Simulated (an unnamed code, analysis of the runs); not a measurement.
# A homologous series of junctions, from (CF2)2 chain with isocyanide ends, between Au (111) faces with adatoms, part 4 of 4

Aim: the decay constant of the conductance with molecular length.

unnamed code; DFT PBE, plane waves, PAW; relaxation of a junction, electrodes held but for their tips (the session's first sound run).

So far, conductance of the junction (G₀): step 3 (transmission, 84 atoms, molecule perfluoroalkane C2, isocyanide ends, units 2) 0.00395; step 6 (transmission between the leads, 90 atoms, molecule perfluoroalkane C4 …) 0.00115.

## 8. Relaxation of the scattering region, 96 atoms, molecule perfluoroalkane C6, isocyanide ends, units 6

This step: DFT PBE, plane waves, PAW; relaxation of a junction, electrodes held but for their tips (unnamed code).

System of this step: (CF2)6 chain with isocyanide ends, between Au (111) faces with adatoms. The cell holds 96 atoms: 74 Au, 8 C, 2 N and 12 F. Its edges and angles: a = 8.825 Å, b = 8.825 Å, c = 35.858 Å, α = 90.0°, β = 90.0°, γ = 60.0°. Electrodes: Au (111) 3x3 face with an adatom; the apex atoms were set 14.578 Å apart; the free molecule is [C-]#[N+]C(F)(F)C(F)(F)C(F)(F)C(F)(F)C(F)(F)C(F)(F)[N+]#[C-]. Regions: lower lead, 37 atoms (37 Au); bridge, 22 atoms (8 C, 2 N and 12 F); upper lead, 37 atoms (37 Au). The structure is stacked along c, and the current runs across the ab planes.

The bridge and the electrodes' tips relax, while 72 atoms stay at the lead's spacing, so that the ends still repeat as a lead.

Contents of input.yaml:

```yaml
crystal:
  lattice:
    - [8.8246926292, 0.0, 0.0]
    - [4.4123463146, 7.6424079975, 0.0]
    - [0.0, 0.0, 35.8576567439]
  atoms:
    - { symbol: Au, position: [0.722222222, 0.722222222, 0.0] }
    - { symbol: Au, position: [0.722222222, 0.055555556, 0.0] }
    - { symbol: Au, position: [0.722222222, 0.388888889, 0.0] }
    - { symbol: Au, position: [0.055555556, 0.722222222, 0.0] }
    - { symbol: Au, position: [0.055555556, 0.055555556, 0.0] }
    - { symbol: Au, position: [0.055555556, 0.388888889, 0.0] }
    - { symbol: Au, position: [0.388888889, 0.722222222, 0.0] }
    - { symbol: Au, position: [0.388888889, 0.055555556, 0.0] }
    - { symbol: Au, position: [0.388888889, 0.388888889, 0.0] }
    - { symbol: Au, position: [0.833333333, 0.833333333, 0.066980872] }
    - { symbol: Au, position: [0.833333333, 0.166666667, 0.066980872] }
    - { symbol: Au, position: [0.833333333, 0.5, 0.066980872] }
    - { symbol: Au, position: [0.166666667, 0.833333333, 0.066980872] }
    - { symbol: Au, position: [0.166666667, 0.166666667, 0.066980872] }
    - { symbol: Au, position: [0.166666667, 0.5, 0.066980872] }
    - { symbol: Au, position: [0.5, 0.833333333, 0.066980872] }
    - { symbol: Au, position: [0.5, 0.166666667, 0.066980872] }
    - { symbol: Au, position: [0.5, 0.5, 0.066980872] }
    - { symbol: Au, position: [0.944444444, 0.944444444, 0.133961744] }
    - { symbol: Au, position: [0.944444444, 0.277777778, 0.133961744] }
    - { symbol: Au, position: [0.944444444, 0.611111111, 0.133961744] }
    - { symbol: Au, position: [0.277777778, 0.944444444, 0.133961744] }
    - { symbol: Au, position: [0.277777778, 0.277777778, 0.133961744] }
    - { symbol: Au, position: [0.277777778, 0.611111111, 0.133961744] }
    - { symbol: Au, position: [0.611111111, 0.944444444, 0.133961744] }
    - { symbol: Au, position: [0.611111111, 0.277777778, 0.133961744] }
    - { symbol: Au, position: [0.611111111, 0.611111111, 0.133961744] }
    - { symbol: Au, position: [0.055555556, 0.055555556, 0.200942616] }
    - { symbol: Au, position: [0.055555556, 0.388888889, 0.200942616] }
    - { symbol: Au, position: [0.055555556, 0.722222222, 0.200942616] }
[... 7 lines left out ...]
    - { symbol: C, position: [0.433699512, 0.500000045, 0.317596628] }
    - { symbol: "N", position: [0.395474581, 0.500000072, 0.34893842] }
    - { symbol: C, position: [0.347597873, 0.500000087, 0.387164448] }
    - { symbol: F, position: [0.187254424, 0.642300317, 0.393425096] }
    - { symbol: F, position: [0.329554848, 0.357699756, 0.393425116] }
    - { symbol: C, position: [0.483705185, 0.500000214, 0.413038103] }
    - { symbol: F, position: [0.643549053, 0.357690187, 0.406076794] }
    - { symbol: F, position: [0.501238862, 0.642310311, 0.406076771] }
    - { symbol: C, position: [0.432604049, 0.500000301, 0.453342042] }
    - { symbol: F, position: [0.272920148, 0.642122143, 0.460104005] }
    - { symbol: F, position: [0.415041577, 0.357878717, 0.460104023] }
    - { symbol: C, position: [0.567396405, 0.50000016, 0.479677126] }
    - { symbol: F, position: [0.584958812, 0.642121783, 0.472915161] }
    - { symbol: F, position: [0.727080308, 0.357878343, 0.472915157] }
    - { symbol: C, position: [0.51629531, 0.500000162, 0.519981066] }
    - { symbol: F, position: [0.356451513, 0.64231026, 0.526942389] }
    - { symbol: F, position: [0.498761481, 0.357690143, 0.526942389] }
    - { symbol: C, position: [0.652402689, 0.500000143, 0.54585472] }
    - { symbol: F, position: [0.812746115, 0.35769992, 0.539594054] }
    - { symbol: F, position: [0.670445749, 0.642300474, 0.539594085] }
    - { symbol: "N", position: [0.604525984, 0.500000062, 0.58408075] }
    - { symbol: C, position: [0.566300843, 0.50000004, 0.615422529] }
[... 29 lines left out ...]
    - { symbol: Au, position: [0.611111111, 0.944444444, 0.933019128] }
    - { symbol: Au, position: [0.611111111, 0.277777778, 0.933019128] }
    - { symbol: Au, position: [0.944444444, 0.611111111, 0.933019128] }
    - { symbol: Au, position: [0.944444444, 0.944444444, 0.933019128] }
    - { symbol: Au, position: [0.944444444, 0.277777778, 0.933019128] }
    - { symbol: Au, position: [0.277777778, 0.611111111, 0.933019128] }
    - { symbol: Au, position: [0.277777778, 0.944444444, 0.933019128] }
    - { symbol: Au, position: [0.277777778, 0.277777778, 0.933019128] }
kpoints:
  mp_grid: { grid: [2, 2, 1] }
scf:
  occupations: { method: fermi_dirac, width: 0.1 }
hamiltonian:
  xc: pbe
relax:
  constraints:
    - { sites: [0, 1, 2, 3, 4, 5, 6, 7, 8, 9, 10, 11, 12, 13, 14, 15, 16, 17, 18, 19, 20, 21, 22, 23, 24, 25, 26, 27, 28, 29, 30, 31, 32, 33, 34, 35, 60, 61, 62, 63, 64, 65, 66, 67, 68, 69, 70, 71, 72, 73, 74, 75, 76, 77, 78, 79, 80, 81, 82, 83, 84, 85, 86, 87, 88, 89, 90, 91, 92, 93, 94, 95] }
  f_tol: 0.05
  max_steps: 35
```

Command:

```console
> dft run input.yaml --threads 16 --pin off --max-ram 61440MiB --backend cuda --events-out ev --progress --plain --runs-dir out --max-vram 78GiB
```

Numbers of over 12 decimals in the logs are rounded to 6 here.

Log:

```text
[...]
SCF 1 converged in 8 iterations: F = -985505.250004 eV  dr2 = 7.68e-6
[...]
relax step   1: F+E_penalty+E_count = -985505.25000397 eV  Δ(F+E_penalty+E_count) = +0.000e0 eV  max|allowed force component| = 2.073e0 eV/Å  Δτ_max = 0.0000 Å  (8 SCF iters, dr2 threshold 6.25e-5 eV, accepted)
[...]
- { symbol: Au, position: [0.277778, 0.944444, 0.732077] }
    - { symbol: Au, position: [0.611111111, 0.277778, 0.732077] }
    - { symbol: Au, position: [0.611111111, 0.611111, 0.732077] }
    - { symbol: Au, position: [0.611111111, 0.944444, 0.732077] }
    - { symbol: Au, position: [0.944444, 0.277778, 0.732077] }
[...]
- { symbol: Au, position: [0.944444, 0.277778, 0.933019] }
    - { symbol: Au, position: [0.277777778, 0.611111, 0.933019] }
    - { symbol: Au, position: [0.277778, 0.944444, 0.933019] }
    - { symbol: Au, position: [0.277777778, 0.277778, 0.933019] }
[key lines of the parts left out:]
SCF converged after 6 iterations
```

Wall time 13 s (1 × NVIDIA GB200 with 16 threads of Arm Neoverse V2, shared host); peak memory 2 GiB; 40 s of CPU time.

Step by step:

| step | energy less that of the first step (eV) | largest force component (eV/Å) |
| --- | --- | --- |
| 1 | 0.0000 | 2.0729 |
| 2 | -0.6293 | 1.1287 |
| 3 | -0.7678 | 0.3835 |
| 4 | -0.7808 | 0.1032 |
| 5 | -0.7876 | 0.0854 |
| 6 | -0.7893 | 0.0431 |

The atoms that moved most (Å):

| atom | dx | dy | dz | length |
| --- | --- | --- | --- | --- |
| F42 | -0.004 | -0.013 | -0.259 | 0.259 |
| F57 | 0.004 | 0.013 | 0.259 | 0.259 |
| F41 | -0.006 | 0.011 | -0.257 | 0.257 |
| F56 | 0.006 | -0.011 | 0.257 | 0.257 |
| C59 | -0.193 | -0.001 | 0.114 | 0.224 |
| C38 | 0.193 | 0.001 | -0.114 | 0.224 |
| C40 | -0.020 | 0.000 | -0.218 | 0.219 |
| C55 | 0.020 | 0.000 | 0.218 | 0.219 |

The largest force component on a free atom ends at 0.043 eV/Å, under the limit of 0.05. The apex atoms end 14.68 Å apart, and their nearest bridge atoms lie at 1.93 Å (Au–C) and 1.93 Å (Au–C).

## 9. The open system, 96 atoms, molecule perfluoroalkane C6, isocyanide ends, units 6

This step: DFT PBE, plane waves, PAW; transmission of a junction between electrodes (unnamed code).

The transmission is computed for this geometry in the same way.

Contents of input.yaml:

```yaml
crystal:
  lattice:
    - [8.8246926292, 0.0, 0.0]
    - [4.4123463146, 7.6424079975, 0.0]
    - [0.0, 0.0, 35.8576567439]
  atoms:
    - { symbol: Au, position: [0.722222222, 0.722222222, 4.8e-09] }
    - { symbol: Au, position: [0.722222222, 0.055555556, 4.8e-09] }
    - { symbol: Au, position: [0.722222222, 0.388888889, 4.8e-09] }
    - { symbol: Au, position: [0.055555556, 0.722222222, 4.8e-09] }
    - { symbol: Au, position: [0.055555556, 0.055555556, 4.8e-09] }
    - { symbol: Au, position: [0.055555556, 0.388888889, 4.8e-09] }
    - { symbol: Au, position: [0.388888889, 0.722222222, 4.8e-09] }
    - { symbol: Au, position: [0.388888889, 0.055555556, 4.8e-09] }
    - { symbol: Au, position: [0.388888889, 0.388888889, 4.8e-09] }
    - { symbol: Au, position: [0.833333333, 0.833333333, 0.0669808768] }
    - { symbol: Au, position: [0.833333333, 0.166666667, 0.0669808768] }
    - { symbol: Au, position: [0.833333333, 0.5, 0.0669808768] }
    - { symbol: Au, position: [0.166666667, 0.833333333, 0.0669808768] }
    - { symbol: Au, position: [0.166666667, 0.166666667, 0.0669808768] }
    - { symbol: Au, position: [0.166666667, 0.5, 0.0669808768] }
    - { symbol: Au, position: [0.5, 0.833333333, 0.0669808768] }
    - { symbol: Au, position: [0.5, 0.166666667, 0.0669808768] }
    - { symbol: Au, position: [0.5, 0.5, 0.0669808768] }
    - { symbol: Au, position: [0.944444444, 0.944444444, 0.1339617488] }
    - { symbol: Au, position: [0.944444444, 0.277777778, 0.1339617488] }
    - { symbol: Au, position: [0.944444444, 0.611111111, 0.1339617488] }
    - { symbol: Au, position: [0.277777778, 0.944444444, 0.1339617488] }
    - { symbol: Au, position: [0.277777778, 0.277777778, 0.1339617488] }
    - { symbol: Au, position: [0.277777778, 0.611111111, 0.1339617488] }
    - { symbol: Au, position: [0.611111111, 0.944444444, 0.1339617488] }
    - { symbol: Au, position: [0.611111111, 0.277777778, 0.1339617488] }
    - { symbol: Au, position: [0.611111111, 0.611111111, 0.1339617488] }
    - { symbol: Au, position: [0.055555556, 0.055555556, 0.2009426208] }
    - { symbol: Au, position: [0.055555556, 0.388888889, 0.2009426208] }
    - { symbol: Au, position: [0.055555556, 0.722222222, 0.2009426208] }
[... 7 lines left out ...]
    - { symbol: C, position: [0.455526217, 0.5001467367, 0.3144187217] }
    - { symbol: "N", position: [0.4031049482, 0.5001559389, 0.3448148197] }
    - { symbol: C, position: [0.3454033366, 0.4999645897, 0.3810828866] }
    - { symbol: F, position: [0.1858719702, 0.6437168186, 0.386262126] }
    - { symbol: F, position: [0.3299416421, 0.3560164655, 0.3862006667] }
    - { symbol: C, position: [0.4809669578, 0.5000103332, 0.4100478032] }
    - { symbol: F, position: [0.6376494858, 0.355544894, 0.4030732573] }
    - { symbol: F, position: [0.4932108218, 0.6444473829, 0.4030552624] }
    - { symbol: C, position: [0.4314681797, 0.5000796687, 0.4522840982] }
    - { symbol: F, position: [0.2739239945, 0.644697589, 0.4585250548] }
    - { symbol: F, position: [0.4182255588, 0.3556400182, 0.4585305195] }
    - { symbol: C, position: [0.5685318203, 0.4999203313, 0.4807350394] }
    - { symbol: F, position: [0.5817744412, 0.6443599818, 0.4744886182] }
    - { symbol: F, position: [0.7260760055, 0.355302411, 0.4744940829] }
    - { symbol: C, position: [0.5190330422, 0.4999896668, 0.5229713345] }
    - { symbol: F, position: [0.3623505142, 0.644455106, 0.5299458804] }
    - { symbol: F, position: [0.5067891782, 0.3555526171, 0.5299638752] }
    - { symbol: C, position: [0.6545966634, 0.5000354103, 0.5519362511] }
    - { symbol: F, position: [0.8141280298, 0.3562831814, 0.5467570116] }
    - { symbol: F, position: [0.6700583579, 0.6439835345, 0.5468184709] }
    - { symbol: "N", position: [0.5968950518, 0.4998440611, 0.588204318] }
    - { symbol: C, position: [0.544473783, 0.4998532633, 0.618600416] }
[... 29 lines left out ...]
    - { symbol: Au, position: [0.611111111, 0.944444444, 0.9330191328] }
    - { symbol: Au, position: [0.611111111, 0.277777778, 0.9330191328] }
    - { symbol: Au, position: [0.944444444, 0.611111111, 0.9330191328] }
    - { symbol: Au, position: [0.944444444, 0.944444444, 0.9330191328] }
    - { symbol: Au, position: [0.944444444, 0.277777778, 0.9330191328] }
    - { symbol: Au, position: [0.277777778, 0.611111111, 0.9330191328] }
    - { symbol: Au, position: [0.277777778, 0.944444444, 0.9330191328] }
    - { symbol: Au, position: [0.277777778, 0.277777778, 0.9330191328] }
kpoints:
  mp_grid: { grid: [4, 4, 1] }
scf:
  occupations: { method: fermi_dirac, width: 0.1 }
hamiltonian:
  xc: pbe
output:
  transmission: { leads: [[87, 0]], e_range: [-0.7, 0.7], de: 0.035, kmesh: [4, 4] }
  dos: { projected: true, e_range: [-5, 4] }
  write_potential: true
  write_density: true
  volumetric_format: npy
```

Log:

```text
[...]
Crystal: 96 atoms, lattice volume = 2418.309 Å³
Basis set: ecut = 420 eV, 47249 PW (Γ)
Bands: 920, of which v1, the nominal top of the filled ones, is band 766 counted from 1 (765 counted from 0)
Symmetry: 2 space group operations
[...]
k-points: 10 of 16
[...]
transmission: 495 of 550 steps passed
[...]
SCF converged after 10 iterations
[...]
--- Transmission ---
  basis      : 595 plane waves across, 55 finite elements along
  points     : 10, standing for a mesh of 4 x 4
  on the GPU : 10 of these points
[...]
filled         : 0.8 meV under the level at which it is neutral
    channels       : 7.687500e0 a spin
[...]
junction   : crystal 0 to crystal 0, -0.50 to 32.95 Å
    transmission   : 3.199765e-4 a spin
[...]
resistance     : 2.6501e1 Ω µm² beyond half of each lead's own
```

Elapsed: 3.6 min, on 1 × NVIDIA GB200 with 16 threads; peak memory 20 GiB; 27 min of CPU time.

The conductance is 3.3e-4 G₀. The conductance is 0.28 times that of the last run that gave one. The lead's Hamiltonian steps by 21.1 meV, which the program lets pass, though it counts in the error estimate. The largest term of the program's error estimate is 230 %, from band edges of the leads and from resonances.

## 10. The series together

Times are for 1 × NVIDIA GB200 with 16 threads of Arm Neoverse V2, shared host. Results by setting:

| no. | molecule | units | transmission at the energy nearest the Fermi level, one spin | step of the lead's Hamiltonian (meV) | conductance of the junction (S/m²) | conductance of the junction (G₀) | added resistance times area (Ω um²) | time | memory (GiB) |
| --- | --- | --- | --- | --- | --- | --- | --- | --- | --- |
| 1 | perfluoroalkane C2, isocyanide ends | 2 | 0.003878 | 20.5 | 4.54e11 | 0.003949 | 2.203 | 3.2 min | 18 |
| 2 | perfluoroalkane C4, isocyanide ends | 4 | 0.001129 | 20.7 | 1.33e11 | 0.001154 | 7.544 | 4.2 min | 19 |
| 3 | perfluoroalkane C6, isocyanide ends | 6 | 3.20e-4 | 21.1 | 3.77e10 | 3.28e-4 | 26.50 | 3.6 min | 20 |

The runs together. Table of transmission by energy, zero at the Fermi level:

| energy (eV) | perfluoroalkane C2, isocyanide ends, 2 | perfluoroalkane C4, isocyanide ends, 4 | perfluoroalkane C6, isocyanide ends, 6 |
| --- | --- | --- | --- |
| -0.700 | 5.9e-4 | 1.2e-4 | 2.5e-5 |
| -0.665 | 6.4e-4 | 1.3e-4 | 2.7e-5 |
| -0.630 | 6.8e-4 | 1.4e-4 | 3.0e-5 |
| -0.595 | 7.4e-4 | 1.5e-4 | 3.3e-5 |
| -0.560 | 7.9e-4 | 1.7e-4 | 3.6e-5 |
| -0.525 | 8.6e-4 | 1.8e-4 | 4.0e-5 |
| -0.490 | 9.4e-4 | 2.0e-4 | 4.5e-5 |
| -0.420 | 0.00122 | 2.5e-4 | 5.8e-5 |
| -0.385 | 0.00133 | 2.8e-4 | 6.5e-5 |
| -0.350 | 0.00138 | 3.1e-4 | 7.4e-5 |
| -0.315 | 0.00145 | 3.5e-4 | 8.4e-5 |
| -0.280 | 0.00158 | 3.9e-4 | 9.7e-5 |
| -0.245 | 0.00174 | 4.4e-4 | 1.1e-4 |
| -0.210 | 0.00192 | 5.0e-4 | 1.3e-4 |
| -0.175 | 0.00215 | 5.7e-4 | 1.5e-4 |
| -0.140 | 0.00240 | 6.5e-4 | 1.7e-4 |
| -0.105 | 0.00268 | 7.4e-4 | 2.0e-4 |
| -0.070 | 0.00303 | 8.5e-4 | 2.3e-4 |
| -0.035 | 0.00342 | 9.8e-4 | 2.7e-4 |
| 0.000 | 0.00388 | 0.00113 | 3.2e-4 |
| 0.035 | 0.00441 | 0.00131 | 3.8e-4 |
| 0.070 | 0.00506 | 0.00152 | 4.5e-4 |
| 0.105 | 0.00577 | 0.00177 | 5.3e-4 |
| 0.140 | 0.00661 | 0.00205 | 6.2e-4 |
| 0.175 | 0.00774 | 0.00244 | 7.5e-4 |
| 0.210 | 0.00911 | 0.00291 | 9.1e-4 |
| 0.245 | 0.0118 | 0.00371 | 0.00119 |
| 0.280 | 0.0134 | 0.00432 | 0.00142 |
| 0.315 | 0.0137 | 0.00459 | 0.00153 |
| 0.350 | 0.0153 | 0.00522 | 0.00176 |
| 0.385 | 0.0179 | 0.00621 | 0.00212 |
| 0.420 | 0.0213 | 0.00751 | 0.00260 |
| 0.490 | 0.0310 | 0.0112 | 0.00403 |
| 0.525 | 0.038 | 0.0139 | 0.00508 |
| 0.560 | 0.0465 | 0.0172 | 0.00643 |
| 0.595 | 0.0574 | 0.0214 | 0.00820 |
| 0.630 | 0.0714 | 0.0270 | 0.0106 |
| 0.665 | 0.0892 | 0.0341 | 0.0137 |
| 0.700 | 0.112 | 0.0435 | 0.0179 |

## 11. Landauer integrals, 96 atoms

This step: Landauer integrals over the computed T(E), interpolated linearly between its energies (analysis of the runs above).

The thermopower is -34.4 μV/K. The Lorenz ratio is 1.04, where the Wiedemann-Franz law gives 1. These values rest on a semilocal level alignment and on the mesh across the current. Moving the level by up to 0.1 eV either way gives -37 to -32 μV/K.

## 12. Fit

This step: exponential fit of the conductance against length (analysis of the runs above).

A straight line through the logarithm tests for exponential decay.

Table of conductance at 300 K, interpolated from T(E) by repeat units:

| repeat units (unit) | conductance at 300 K, interpolated from T(E) (G₀) |
| --- | --- |
| 2.00 | 0.00396 |
| 4.00 | 0.00116 |
| 6.00 | 3.3e-4 |

Least-squares line through the logarithm of the conductance at 300 K, interpolated from T(E) (ln values against repeat units). The fit:

| slope | intercept | r.m.s. residual | points |
| --- | --- | --- | --- |
| -0.6214 | -4.285 | 0.006093 | 3 |

By hand, from the ends of the series: β = ln(0.00396 / 3.3e-4) / (6 − 2) = 0.62 a unit.

## 13. The decay a length

The same fit against the distance of the apex atoms as built gives a decay per Å, which compares across series.

The conductance at 300 K, interpolated from T(E) by distance of the apex atoms as built:

| distance of the apex atoms as built (Å) | conductance at 300 K, interpolated from T(E) (G₀) |
| --- | --- |
| 9.92 | 0.00396 |
| 12.20 | 0.00116 |
| 14.58 | 3.3e-4 |

Least-squares line through the logarithm of the conductance at 300 K, interpolated from T(E) (ln values against distance of the apex atoms as built). The fit:

| slope | intercept | r.m.s. residual | points |
| --- | --- | --- | --- |
| -0.534 | -0.2372 | 0.006243 | 3 |

The line has a slope of -0.534 per Å in ln G, and the 3 points scatter about it by 0.0062.

## 14. The trend of the thermopower

This step: linear fit of the thermopower against length (analysis of the runs above).

In tunnelling off resonance the thermopower changes about linearly with length; a straight line tests that.

Thermopower at 300 K against repeat units:

| repeat units (unit) | thermopower at 300 K (μV/K) |
| --- | --- |
| 2.00 | -27.2 |
| 4.00 | -30.9 |
| 6.00 | -34.4 |

Least-squares line through the thermopower at 300 K (values against repeat units). The fit:

| slope | intercept | r.m.s. residual | points |
| --- | --- | --- | --- |
| -1.8 | -23.68 | 0.05544 | 3 |

The line has a slope of -1.80 μV/K a repeat unit, and the 3 points scatter about it by 0.055 μV/K.

## 15. Outcome

```
conductance, (CF2)2 chain with isocyanide ends : 0.00395 G₀
thermopower, (CF2)2 chain with isocyanide ends : -27.2 μV/K
conductance, (CF2)4 chain with isocyanide ends : 0.00115 G₀ (one error term of 223 %, so a rough value at best)
thermopower, (CF2)4 chain with isocyanide ends : -31.0 μV/K (rough, as the conductance is)
conductance, (CF2)6 chain with isocyanide ends : 3.3e-4 G₀ (one error term of 230 %, so a rough value at best)
thermopower, (CF2)6 chain with isocyanide ends : -34.4 μV/K (rough, as the conductance is)
decay constant a repeat unit                   : 0.62
decay constant a length                        : 0.534 per Å
```

What this shows: The fitted decay constant is 0.62 a repeat unit, or 0.53 per Å. The conductance falls off about exponentially with length, as tunnelling does. Semilocal functionals put a molecule's frontier levels too near the Fermi level, so conductances off resonance usually come out too high. The mesh of 4 × 4 points across the current is coarse: where the lead's channel count steps, T(E) can show bumps that belong to the mesh. Transport is coherent and elastic here: the atoms are frozen, so scattering by vibrations plays no part. Spin-orbit coupling is left out, which matters for the bands of heavy atoms. One term of the program's error estimate for a conductance, of a junction or of the perfect wire, reaches 230 % in this session.

[Logs are printed without paths, hosts, clocks, repeated set-up lines and the standing remarks that a program may print on its own settings, such as how far it seeks lower states.]

[Hosts, paths, dates, database ids (printed as entryN), source tags and the programs' standing remarks are cut or masked in the printed files.]
